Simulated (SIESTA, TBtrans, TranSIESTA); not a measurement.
# Green-function transport: Cu chain with an S atom on top of one atom, part 3 of 6

How does Cu chain with an S atom on top of one atom carry current as the voltage rises? The current runs along the third cell vector; the first and last atoms are layers of the leads.

SIESTA 5.4.2, TranSIESTA 5.4.2 and TBtrans 5.4.2; PBEsol, numerical atomic orbitals (SZP), PseudoDojo norm-conserving files converted to PSML; Green functions with half-infinite leads (the session's first sound run).

So far, transmission at the Fermi level: step 4 (transmission at zero bias) 0.0133. Also open channels of the lead: step 4 1.000.

In doubt: a PseudoDojo file used here is known to give poor structures and forces, which bears on pressures, cells, forces and phonons.

## 5. The open system under bias, bias -0.3 V

This step: PBEsol, numerical atomic orbitals (SZP), PseudoDojo norm-conserving files converted to PSML; open system by non-equilibrium Green functions (TranSIESTA 5.4.2).

The lower lead's level is set to -0.15 eV and the upper one's to +0.15 eV. The run starts from the density of the voltage before, since a large jump in bias often fails to converge.

File DEV.fdf:

```
SystemLabel DEV
NumberOfAtoms 14
NumberOfSpecies 2
%block ChemicalSpeciesLabel
  1 29 Cu
  2 16 S
%endblock ChemicalSpeciesLabel
LatticeConstant 1.0 Ang
%block LatticeVectors
  9.000000 0.000000 0.000000
  0.000000 9.000000 0.000000
  0.000000 0.000000 29.900000
%endblock LatticeVectors
AtomicCoordinatesFormat Ang
%block AtomicCoordinatesAndAtomicSpecies
  4.500000 4.500000 1.150000 1
  4.500000 4.500000 3.450000 1
  4.500000 4.500000 5.750000 1
  4.500000 4.500000 8.050000 1
  4.500000 4.500000 10.350000 1
  4.500000 4.500000 12.650000 1
  4.500000 4.500000 14.950000 1
  6.488800 4.500000 14.950000 2
  4.500000 4.500000 17.250000 1
  4.500000 4.500000 19.550000 1
  4.500000 4.500000 21.850000 1
  4.500000 4.500000 24.150000 1
  4.500000 4.500000 26.450000 1
  4.500000 4.500000 28.750000 1
%endblock AtomicCoordinatesAndAtomicSpecies
XC.Functional GGA
XC.Authors PBEsol
PAO.BasisSize SZP
PAO.EnergyShift 0.01 Ry
PAO.SplitNorm 0.15
Mesh.Cutoff 300 Ry
ElectronicTemperature 300 K
Spin non-polarized
MaxSCFIterations 120
SCF.MustConverge true
SCF.DM.Tolerance 0.002
SCF.H.Tolerance 0.03 eV
TS.SCF.DM.Tolerance 0.0001
TS.SCF.H.Tolerance 3.675e-04 Ry
SCF.Mixer.Method Pulay
SCF.Mixer.Weight 0.1
SCF.Mixer.History 4
WriteMullikenPop 1
%block kgrid.MonkhorstPack
  1 0 0 0.0
  0 1 0 0.0
  0 0 6 0.0
%endblock kgrid.MonkhorstPack
%block TS.Elecs
  Left
  Right
%endblock TS.Elecs
%block TS.Elec.Left
  HS ELEC.TSHS
  DM-init bulk
  chemical-potential Left
  semi-inf-direction -A3
  electrode-position 1
  bulk true
  Eta 0.0001 eV
  Out-of-core true
  tbt.Out-of-core false
%endblock TS.Elec.Left
%block TS.Elec.Right
  HS ELEC.TSHS
  DM-init bulk
  chemical-potential Right
  semi-inf-direction +A3
  electrode-position end -1
  bulk true
  Eta 0.0001 eV
  Out-of-core true
  tbt.Out-of-core false
%endblock TS.Elec.Right
%block TS.ChemPots
  Left
  Right
%endblock TS.ChemPots
%block TS.ChemPot.Left
  mu V/2
  contour.eq
    begin
      C-Left
      T-Left
    end
%endblock TS.ChemPot.Left
%block TS.Contour.C-Left
  part circle
  from -130.0 eV + V/2 to -10 kT + V/2
  points 40
  method g-legendre
%endblock TS.Contour.C-Left
%block TS.Contour.T-Left
  part tail
  from prev to inf
  points 10
  method g-fermi
%endblock TS.Contour.T-Left
%block TS.ChemPot.Right
  mu -V/2
  contour.eq
    begin
      C-Right
      T-Right
    end
%endblock TS.ChemPot.Right
%block TS.Contour.C-Right
  part circle
  from -130.0 eV - V/2 to -10 kT - V/2
  points 40
  method g-legendre
%endblock TS.Contour.C-Right
%block TS.Contour.T-Right
  part tail
  from prev to inf
  points 10
  method g-fermi
%endblock TS.Contour.T-Right
TS.Elecs.Neglect.Principal true
TS.Contours.Eq.Pole 2.5 eV
%block TS.Contours.nEq
  neq
%endblock TS.Contours.nEq
%block TS.Contour.nEq.neq
  part line
  from -|V|/2 - 5 kT to |V|/2 + 5 kT
  delta 0.02 eV
  method mid-rule
%endblock TS.Contour.nEq.neq
SaveElectrostaticPotential true
DM.UseSaveDM true
SolutionMethod transiesta
TS.Voltage -0.3 eV
TS.SCF.dQ.Converge false
TS.Contours.nEq.Eta 0.005 eV
```

Run with:

```bash
$ OMP_NUM_THREADS=1 mpirun -n 2 siesta DEV.fdf > main.scf-0.3.out
```

What it wrote:

```text
[set-up: chosen lines alone; mixer, timer, moment and ruler lines and repeats of a warning are left out throughout]
                           *  WELCOME TO SIESTA  *
reinit: Reading from file DEV.fdf
reinit: System Label: DEV
Semicore shell(s) with  8 electrons included in the valence for Cu
# WARNING: This information might be incomplete!
siesta: System type = chain
initatomlists: Number of atoms, orbitals, and projectors:     14   178   252
redata: Spin configuration                          = none
redata: Mesh Cutoff                                 =   300.0000 Ry
redata: Max. number of SCF Iter                     =      120
Total number of electrons:   253.000000
siesta: k-grid: Number of k-points = 4
ts: Voltage                                         =   -0.3000 Volts
ts: Electronic temperature                          =  300.000000 K
ts: Solution method                                 =    BTD
ts:           >> Electrodes <<
ts: >> Left
ts:   Semi-infinite direction for electrode         = negative wrt. E3
ts:   Chemical shift                                =   -0.150000 eV
ts:   Electronic temperature                        =  300.000000 K
ts:   Bulk H, S in electrode region                 =    T
ts: >> Right
ts:   Semi-infinite direction for electrode         = positive wrt. E3
ts:   Chemical shift                                =    0.150000 eV
ts:   Electronic temperature                        =  300.000000 K
ts:   Bulk H, S in electrode region                 =    T
ts:            >> Residual contour <<
ts:    Number of poles                              =   16
ts:    Number of poles                              =   16
ts:          >> Equilibrium contour <<
ts:         >> non-Equilibrium contour <<
 Left principal cell is perfect!
 Right principal cell is perfect!
Attempting to read DM, EDM from TSDE file... Succeeded...
                     *  WELCOME TO TRANSIESTA  *
InitMesh: MESH = 96 x 96 x 320 = 2949120
InitMesh: Mesh cutoff (required, used) =   300.000   314.456 Ry
[...]
transiesta: Charge distribution, target =    253.00000
Total charge                  [Q]  :    253.02490
Device                        [D]  :    100.62417
Left                          [E1] :    75.63793
Left                 / device [C1] :     0.38139
Right                         [E2] :    75.63793
Right                / device [C2] :     0.38140
Other                         [O]  :      0.36207
Excess charge                [dQ]  :  2.48969E-02
ts-q:         D        E1        C1        E2        C2         dQ
ts-q:   100.526    75.638     0.355    75.638     0.404 -0.773E-01
[...]
iscf     Eharris(eV)        E_KS(eV)     FreeEng(eV)     dDmax    Ef(eV) dHmax(eV)
ts-scf:    1   -79015.202241   -79017.385468   -79017.385468  0.129064 -3.102495  5.949340
ts-q:    99.701    75.638     0.439    75.638     0.351 -0.872E+00
ts-scf:    2   -78954.535242   -78998.530421   -78998.530421  0.399480 -3.102495 33.466840
ts-q:   101.282    75.638     0.420    75.638     0.404  0.743E+00
ts-scf:    3   -79018.536330   -79020.640123   -79020.640123  0.419719 -3.102495  7.344440
ts-q:   100.900    75.638     0.392    75.638     0.395  0.325E+00
ts-scf:    4   -79018.314191   -79019.521251   -79019.521251  0.031493 -3.102495  3.784862
ts-q:   100.767    75.638     0.383    75.638     0.388  0.176E+00
ts-scf:    5   -79018.517828   -79019.026258   -79019.026258  0.019298 -3.102495  2.764557
ts-q:   100.729    75.638     0.382    75.638     0.381  0.129E+00
ts-scf:    6   -79018.744784   -79018.890367   -79018.890367  0.014210 -3.102495  1.580077
ts-q:   100.458    75.638     0.379    75.638     0.378 -0.148E+00
ts-scf:    7   -79016.638937   -79017.919451   -79017.919451  0.478154 -3.102495  2.103631
ts-q:   100.655    75.638     0.383    75.638     0.380  0.566E-01
ts-scf:    8   -79019.336843   -79018.704447   -79018.704447  0.449307 -3.102495  0.785007
ts-q:   100.628    75.638     0.381    75.638     0.380  0.272E-01
ts-scf:    9   -79018.482374   -79018.596469   -79018.596469  0.026839 -3.102495  0.134277
ts-q:   100.605    75.638     0.381    75.638     0.381  0.460E-02
ts-scf:   10   -79018.471668   -79018.535136   -79018.535136  0.088909 -3.102495  0.461102
ts-q:   100.609    75.638     0.381    75.638     0.381  0.864E-02
ts-scf:   11   -79018.556583   -79018.545875   -79018.545875  0.011370 -3.102495  0.435644
ts-q:   100.624    75.638     0.382    75.638     0.381  0.248E-01
[... further lines left out ...]
ts-q:   100.625    75.638     0.381    75.638     0.382  0.260E-01
ts-scf:   22   -79018.630544   -79018.628886   -79018.628886  0.000827 -3.102495  0.002643
ts-q:   100.625    75.638     0.381    75.638     0.382  0.259E-01
ts-scf:   23   -79018.626784   -79018.627832   -79018.627832  0.000860 -3.102495  0.001407
ts-q:   100.625    75.638     0.381    75.638     0.382  0.258E-01
ts-scf:   24   -79018.627623   -79018.627725   -79018.627725  0.000358 -3.102495  0.002534
ts-q:   100.625    75.638     0.381    75.638     0.382  0.257E-01
ts-scf:   25   -79018.625713   -79018.626715   -79018.626715  0.000267 -3.102495  0.005536
ts-q:   100.625    75.638     0.381    75.638     0.382  0.257E-01
ts-scf:   26   -79018.627902   -79018.627311   -79018.627311  0.000326 -3.102495  0.003974
ts-q:   100.625    75.638     0.381    75.638     0.382  0.258E-01
ts-scf:   27   -79018.627181   -79018.627248   -79018.627248  0.000282 -3.102495  0.002585
ts-q:   100.625    75.638     0.381    75.638     0.382  0.258E-01
ts-scf:   28   -79018.627222   -79018.627235   -79018.627235  0.000606 -3.102495  0.002451
ts-q:   100.625    75.638     0.381    75.638     0.382  0.258E-01
ts-scf:   29   -79018.627516   -79018.627376   -79018.627376  0.000313 -3.102495  0.001485
ts-q:   100.625    75.638     0.381    75.638     0.382  0.259E-01
ts-scf:   30   -79018.628160   -79018.627770   -79018.627770  0.000432 -3.102495  0.000967
ts-q:   100.625    75.638     0.381    75.638     0.382  0.259E-01
ts-scf:   31   -79018.627876   -79018.627823   -79018.627823  0.000198 -3.102495  0.000247
ts-q:   100.625    75.638     0.381    75.638     0.382  0.259E-01
ts-scf:   32   -79018.628276   -79018.628050   -79018.628050  0.000151 -3.102495  0.000514
ts-q:   100.625    75.638     0.381    75.638     0.382  0.259E-01
ts-scf:   33   -79018.627873   -79018.627961   -79018.627961  0.000097 -3.102495  0.000143
SCF Convergence by DM+H criterion
max |DM_out - DM_in|         :     0.0000965256
max |H_out - H_in|      (eV) :     0.0001426274
     Q(TS) - Q(dev)          :     0.0258618066
SCF cycle converged after 33 iterations
[...]
siesta: E_KS(eV) =           -67250.9658
[...]
Max    0.929038    constrained
[...]
Max    0.929038    constrained
[...]
transiesta: Charge distribution, target =    253.00000
Total charge                  [Q]  :    253.02586
Device                        [D]  :    100.62496
Left                          [E1] :    75.63793
Left                 / device [C1] :     0.38143
Right                         [E2] :    75.63793
Right                / device [C2] :     0.38154
Other                         [O]  :      0.36207
Excess charge                [dQ]  :  2.58618E-02
[...]
siesta: Final energy (eV):
siesta:  Band Struct. =   -9109.118148
siesta:       Kinetic =   31089.691462
siesta:       Hartree =   57333.154018
siesta:         Edftu =       0.000000
siesta:       Eso     =       0.000000
siesta:    Ext. field =       0.000000
siesta:         Exch. =   -7827.049039
siesta:         Corr. =    -447.141853
siesta:     Bulk bias =       0.000000
siesta:   Exch.-corr. =   -8274.190892
siesta:  Ion-electron = -146280.977742
siesta:       Ion-ion =   -1118.642617
siesta:       Ekinion =       0.000000
siesta: D3 dispersion =       0.000000
siesta:         Total =  -67250.965770
ts:         E-dN  =       6.046847
ts:     Band Stru =   -3555.255772
ts:       Kinetic =   12013.256811
ts:      Ion-elec = -138972.205281
ts:         Total =  -79018.627961
siesta:         Fermi =      -3.102495
siesta: Atomic forces (eV/Ang):
siesta:      1    0.000009    0.000000    0.125952
siesta:      2    0.000075    0.000000   -0.010362
siesta:      3    0.005652    0.000000    0.117068
siesta:      4   -0.067967   -0.000000   -0.422479
siesta:      5    0.024686    0.000000   -0.106241
siesta:      6    0.822701   -0.000000   -0.046128
siesta:      7   -0.597005    0.000000    0.064992
siesta:      8   -0.929038    0.000000   -0.081637
siesta:      9    0.805175    0.000000    0.101199
siesta:     10    0.008681    0.000000    0.233124
siesta:     11   -0.075153    0.000000    0.205439
siesta:     12    0.005966    0.000000   -0.214692
siesta:     13    0.000068    0.000000    0.003818
siesta:     14    0.000008    0.000000    0.135364
siesta: ----------------------------------------
siesta:    Tot    0.003859    0.000000    0.105418
[...]
WARNING: BASIS_ENTHALPY and BASIS_HARRIS_ENTHALPY files are deprecated. They will be removed in future releases.
[...]
Mulliken Atomic Populations:
Atom #   charge [q] valence [e]  Species
     1    -0.000000   19.000000  Cu
     2     0.000000   19.000000  Cu
     3    -0.000788   19.000788  Cu
     4    -0.008892   19.008892  Cu
     5     0.071424   18.928576  Cu
     6     0.088508   18.911492  Cu
     7    -0.017717   19.017717  Cu
     8    -0.287720    6.287720  S
     9     0.080473   18.919527  Cu
    10     0.058588   18.941412  Cu
    11    -0.008352   19.008352  Cu
    12    -0.001385   19.001385  Cu
    13    -0.000000   19.000000  Cu
    14     0.000000   19.000000  Cu
--------------------
 Total    -0.025862
[...]
dhscf: Vacuum level (max, mean) =    1.036293    0.179635 eV
[...]
Job completed
Job completed
```

The job ended after 43 s (2 MPI ranks of Arm Neoverse V1, shared host; peak memory 0.7 GiB).

This step gave:

* excess charge of the open region: 0.0259 e

Electrostatic, mean over the points within 1.5 Å of the atoms' projections. The potential energy less that at 0 V, bias -0.3 V by z:

```
z (Å)  potential energy less that at 0 V, bias -0.3 V (eV)
    0                                               -0.150
    1                                               -0.147
    2                                               -0.143
    3                                               -0.140
    4                                               -0.137
    5                                               -0.134
    6                                               -0.131
    7                                               -0.130
    8                                               -0.130
    9                                               -0.128
   10                                               -0.128
   11                                               -0.138
   12                                               -0.115
   13                                              -0.0646
   14                                              -0.0239
   15                                              -0.0107
   16                                               0.0160
   17                                               0.0617
   18                                                0.127
   19                                                0.148
   20                                                0.126
   21                                                0.134
   22                                                0.139
   23                                                0.136
   24                                                0.135
   25                                                0.137
   26                                                0.139
   27                                                0.142
   28                                                0.145
   29                                                0.148
```

The open region is not held to a fixed charge; it ends 0.026 electron over neutrality, which is small.

## 6. Transmission and current under bias, bias -0.3 V

This step: PBEsol, numerical atomic orbitals (SZP), PseudoDojo norm-conserving files converted to PSML; open system by non-equilibrium Green functions (TBtrans 5.4.2).

The transmission is formed anew from the Hamiltonian under bias, and the current is its integral weighted by the difference of the leads' Fermi functions.

File TBT.fdf:

```
TS.Voltage -0.3 eV
%block TBT.k
  1 0 0 0.0
  0 1 0 0.0
  0 0 1 0.0
%endblock TBT.k
%block TBT.Contour.line
  from -2.0125 eV to 2.0125 eV
  delta 0.025 eV
  method mid-rule
%endblock TBT.Contour.line
TBT.T.Bulk true
TBT.DOS.Gf true
TBT.T.Eig 3
TBT.Elecs.Eta 0.0001 eV
TBT.DOS.A true
TBT.Current.Orb true
%include DEV.fdf
```

Run with:

```bash
$ OMP_NUM_THREADS=1 mpirun -n 2 tbtrans TBT.fdf > main.tbt-0.3.out
```

What it wrote:

```text
[set-up: chosen lines alone; mixer, timer, moment and ruler lines and repeats of a warning are left out throughout]
                           *  WELCOME TO TBtrans  *
reinit: Reading from file TBT.fdf
reinit: System Label: DEV
tbt: Number of transport k-points = 1
tbt: Electronic temperature (reference)             =  300.0000 K
tbt: Voltage                                        =   -0.3000 Volts
tbt:           >> Electrodes <<
tbt: >> Left
tbt:   Chemical shift                               =   -0.150000 eV
tbt:   Electronic temperature                       =  300.000000 K
tbt:   Electrode self-energy imaginary Eta          =  0.1000E-03 eV
tbt: >> Right
tbt:   Chemical shift                               =    0.150000 eV
tbt:   Electronic temperature                       =  300.000000 K
tbt:   Electrode self-energy imaginary Eta          =  0.1000E-03 eV
ts:              >> TBtrans contour <<
 Left principal cell is perfect!
 Right principal cell is perfect!
Region (6): [A]-device
  [ 5 -- 10 ]
  [ 1 -- 4 ]
  [ 5 -- 6 ]
  [ 11 -- 14 ]
  [ 9 -- 10 ]
Region (3): [TRI] device region
tbt: [memory] sum of electrode and sparse: 497.883 kB
tbt: Estimated file size of DEV.TBT.nc: 2.500 MB
[...]
Currents (ensure entire Fermi function window):
Left -> Right, V [V] / I [A]: -.300000     V / -.127464E-05 A
Left -> Right, V [V] / P [W]: -.300000     V / -.104186E-06 W
```

It took 2.3 s on 2 MPI ranks; peak memory 0.19 GiB.

This step gave:

* transmission at the Fermi level: 0.1062
* current: -2.55e-6 A, both spins

One spin; bias -0.3 V. Transmission against energy, zero at the mean Fermi level:

energy (eV), transmission and a bar:
```
   -2.000       0.98 ##############
   -1.900       0.94 #############
   -1.800       0.67 #########
   -1.700       0.95 ##############
   -1.600       0.95 ##############
   -1.500       0.86 ############
   -1.400       1.94 ############################
   -1.350       2.08 ##############################
   -1.300       1.95 ############################
   -1.200       1.50 ######################
   -1.100       1.76 #########################
   -1.025       1.80 ##########################
   -1.000       1.80 ##########################
   -0.900       1.70 ########################
   -0.800       1.47 #####################
   -0.700       1.53 ######################
   -0.600       1.44 #####################
   -0.525       1.75 #########################
   -0.500       1.73 #########################
   -0.400       1.39 ####################
   -0.375       1.59 #######################
   -0.300       1.08 ###############
   -0.200       0.69 ##########
   -0.100       0.09 #
    0.000       0.11 #
    0.100       0.03 
    0.200       0.02 
    0.300       0.02 
    0.400       0.03 
    0.500       0.03 
    0.600       0.05 
    0.700       0.08 #
    0.800       0.15 ##
    0.900       0.29 ####
    1.000       0.49 #######
    1.100       0.72 ##########
    1.200       0.90 #############
    1.300       0.98 ##############
    1.400       1.00 ##############
    1.500       0.99 ##############
    1.600       0.97 ##############
    1.700       0.95 ##############
    1.800       0.93 #############
    1.900       0.91 #############
    2.000       0.90 #############
```

The current is -2.55 μA for both spins, so I/V is 0.110 G0. TBtrans prints one spin, half of that.

(Part 3 of 6 ends here.)

[Logs are printed without paths, hosts, clocks, repeated set-up lines and the standing remarks that a program may print on its own settings, such as how far it seeks lower states.]

[Hosts, paths, dates, database ids (printed as entryN), source tags and the programs' standing remarks are cut or masked in the printed files.]

[The hand estimate by Mott's formula is printed only where it lies within 25 % of the full integral.]
